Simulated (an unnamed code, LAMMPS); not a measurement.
# Structural relaxation of aqueous NH4+ and SO4 2-, 1.2 mol of salt per kg of water, from a frame at 300 K (159 atoms), part 2 of 2

Wanted: the relaxed structure of aqueous NH4+ and SO4 2-, 1.2 mol of salt per kg of water, from a frame at 300 K (159 atoms) and its electronic structure.

unnamed code; Kohn-Sham DFT, PBE+D3(BJ), PAW (set soft_2), plane waves.

The cell: 2 N, 104 H, 52 O and 1 S. The network of contacts between molecules at the start is that of the classical potential that made the cell. The concentration wasn't checked against solubility and may exceed it. Sampling is at Γ alone, for a cell whose shortest periodic width is 12 Å.

So far. Step 4 (Cell and atoms relaxed): The relaxation changed the energy by -68.1 meV/atom, and atoms moved by 0.64 Å r.m.s., 1.4 Å at most.

## Step 6: Single point at the relaxed geometry (continued)

Valence density in the bc plane at fractional x = 0.295, with atoms of N and H and O within 0.2 Å of it. It is the smooth field of the valence electrons, not physical close to the nuclei.

Ten steps, logarithmic in the rise over the least value, from '0' (0.0 e/Å³) to '9' (6.6 e/Å³), each cell a mean:
```
3211112554322223432100136898521123
3210013577655323332211123554210123
3210012578875311122223343221100112
1100002478753200012356775210000011
0000001345431000012579874200000000
0000000122110000012578863100000000
0000000000000000011245431000000000
0000000000000000000112210000001221
1000000000000000000001111000012332
1000000000000000000001111000012332
0011221000000011000001121100011221
0123553100000111100001122110000000
0134664100000122100001245421000000
1123442100000122100001367753111111
3211211000002333100001478864344444
4200000000024776410001367753356776
3100000000136998631012344432246786
2100000000136898742234542110024554
1000111100124555533467642000001232
0012344310001122224799742000001111
0024687521000000013688753110000110
0125899631000000112345653333211000
1124677521000001222112335776421000
2112333322100013332100136998631111
```
Columns run along b (12.0 Å), rows up along c (11.1 Å). Atoms in or near the plane, at fractional coordinates: N at (0.28, 0.88), H at (0.23, 0.95), H at (0.69, 0.85), H at (0.70, 0.45), H at (0.14, 0.48), O at (0.41, 0.29), H at (0.48, 0.25), O at (0.77, 0.00), H at (0.65, 0.25), H at (0.67, 0.11), H at (0.87, 0.35).

Electrostatic potential energy in the bc plane at fractional x = 0.295, with atoms of N and H and O within 0.2 Å of it. With pseudopotentials it is smooth inside the atoms' cores, unlike the true potential.

Values in eV, 13 rows by 16 columns, each cell a mean:
```
  3   4   3 -18 -16  -4   1   3   2   3   4  -4 -20   0   5   4
  2   4   3  -9 -38 -19  -1   4   2   1  -8 -13   3   5   5   3
  4   4   4   1  -7   1   4   5   2 -17 -35  -6   4   5   5   4
  5   5   5   4   4   4   5   4   3  -2  -4   4   5   5   5   5
  4   5   5   5   5   5   5   5   4   4   3   4   5   4   3   3
  4   4   3   4   5   5   5   5   5   4   4   4   5   4   3   3
  4  -1 -22   2   5   5   4   3   5   5   2  -7   3   4   4   4
  1   3   0   4   5   5   2   3   5   4   0 -30  -7   1   0   1
  2   4   4   4   4   2 -20  -8   4   4   2 -15  -4  -8 -19 -16
  4   5   5   4   4  -1 -28 -30  -6   1 -18   0   4   3  -2  -3
  4   5   0   2   4   4   3  -1   1 -24 -24   1   4   4   3   3
  4  -1 -32 -12   4   5   4   3   2  -8 -24  -6   3   3   4   4
  4   1  -6   0   3   4   4   3   1   3   2  -8 -30  -7   3   5
```
Columns run along b (12.0 Å; values clipped at the 3rd and 97th percentile), rows up along c (11.1 Å). Atoms in or near the plane, at fractional coordinates: N at (0.28, 0.88), H at (0.23, 0.95), H at (0.69, 0.85), H at (0.70, 0.45), H at (0.14, 0.48), O at (0.41, 0.29), H at (0.48, 0.25), O at (0.77, 0.00), H at (0.65, 0.25), H at (0.67, 0.11), H at (0.87, 0.35).

Mean Löwdin charges: H +0.38, N -0.52, O -0.69, S +2.44 e (they miss 1.1 % of the electrons, so they add up to more than the cell's charge). The largest share in the top eV of filled states is O p (99 % of the projected weight), and in the lowest eV of empty states H s (69 % of the projected weight).

The surroundings of S12, the only S atom, nearest first, numbered as they follow in the input and with coordinates relative to it.

```tsv
atom	x	y	z	distance (Å)	bonds	Löwdin charge (e)
S12	0.00	0.00	0.00	0.00	4	2.44
O13	0.81	0.88	0.89	1.49	1	-0.78
O15	-1.46	0.26	0.17	1.49	1	-0.79
O14	0.27	-1.45	0.33	1.51	1	-0.78
O11	0.39	0.26	-1.44	1.51	1	-0.76
H113	-1.44	-2.11	0.73	2.66	1	0.39
H63	-1.83	1.38	1.40	2.68	1	0.38
H135	0.82	0.18	2.61	2.74	1	0.40
H18	2.05	-1.76	0.52	2.76	1	0.38
H36	2.11	0.60	-1.68	2.76	1	0.38
H119	-0.29	1.70	-2.21	2.81	1	0.38
H128	-0.39	-0.60	-2.73	2.83	1	0.38
H20	1.16	2.63	0.11	2.88	1	0.40
```

The column of bonds counts only the pairs H-O within 1.21 Å, H-N within 1.27 Å, O-S within 1.93 Å; other neighbours, such as metal atoms beside each other in a compound, aren't counted, and periodic images can show an atom twice.

## Step 7: Other settings

Changed here: scf.n_extra_bands = 32, scf.occupations.method = "gaussian" and scf.occupations.width = 0.005.

File input.yaml:

```yaml
crystal:
  lattice:
    - [11.51907, 0.0, 0.0]
    - [0.0, 11.51907, 0.0]
    - [0.0, 0.0, 11.51907]
  atoms:
    [... the 159 atom lines of step 3 ...]
kpoints:
  mp_grid: { grid: [1, 1, 1] }
hamiltonian:
  xc: pbe
  dispersion: d3bj
scf:
  occupations: { method: gaussian, width: 0.005 }
  n_extra_bands: 32
output:
  forces: true
  stress: true
  populations: true
  dos:
    method: { smearing: { sigma: 0.1 } }
    de: 0.1
    projected: { site_lists: { H: [H], "N": ["N"], O: [O], S: [S] } }
  eigenvalues: true
```

Launch:

```console
$ dft run input.yaml --threads 4 --pin off --max-ram 8192MiB --backend cpu --events-out ev --progress --plain --runs-dir out
```

It took 6.5 s on 4 threads of AMD EPYC 9R45, shared host; peak memory 1.6 GiB; 24 s of CPU time.

Geometry and reference: those of the single point at the start.

Forces differ from those of the single point at the start by 0.018 meV/Å r.m.s., 0.0026 % of their size. It took 0.70 times the reference's time (shared host, so rough).

## Step 8: Results

```
energy change in the relaxation                  : -68.08 meV/atom
r.m.s. displacement                              : 0.644 Å
largest displacement                             : 1.401 Å
free energy per atom                             : -206.6899 eV/atom
pressure                                         : -0.00582 GPa
r.m.s. force component                           : 0.00401 eV/Å
gap (highest filled to lowest empty level) : 4.944 eV
wall time of the 4 DFT runs                      : 4.3 min
```

In words: Relaxation lowers the energy by 68.1 meV/atom and moves atoms by 0.64 Å r.m.s.; the r.m.s. force component goes from 0.69 to 0.0040 eV/Å, the pressure goes from -1.2 to -0.0058 GPa, and the gap from 3.89 to 4.94 eV. Displacements are taken in the final cell, so they leave out its strain. By the final cutoffs no bond was broken or made. The cell shrank by 5.2 % in volume. First to last step the energy falls by 10.825 eV, across changes of basis; the largest move, 1.40 Å, is that of H137, with 1 other atom within 2 % of it. The O-S bonds change most in mean length: from 1.419 Å (spread 0.016) to 1.499 Å (spread 0.009). Counting bonds as in the table, all H atoms have 1, all N atoms have 4, 92 % of O atoms have 2 and all S atoms have 4 bonded neighbours. The 48 water molecules hold 3.54 hydrogen bonds each to other water on average, with a mean O–O distance of 2.74 Å. The highest filled and lowest empty levels differ by 4.94 eV (at Γ alone); a semilocal functional tends to put such gaps too low. In a disordered cell it changes from sample to sample and from frame to frame.

Caveats: The network of contacts between molecules at the start is that of the classical potential that made the cell; in DFT atoms moved by 0.64 Å r.m.s.

[Logs are printed without paths, hosts, clocks, repeated set-up lines and the standing remarks that a program may print on its own settings, such as how far it seeks lower states.]

[Hosts, paths, dates, database ids (printed as entryN), source tags and the programs' standing remarks are cut or masked in the printed files.]
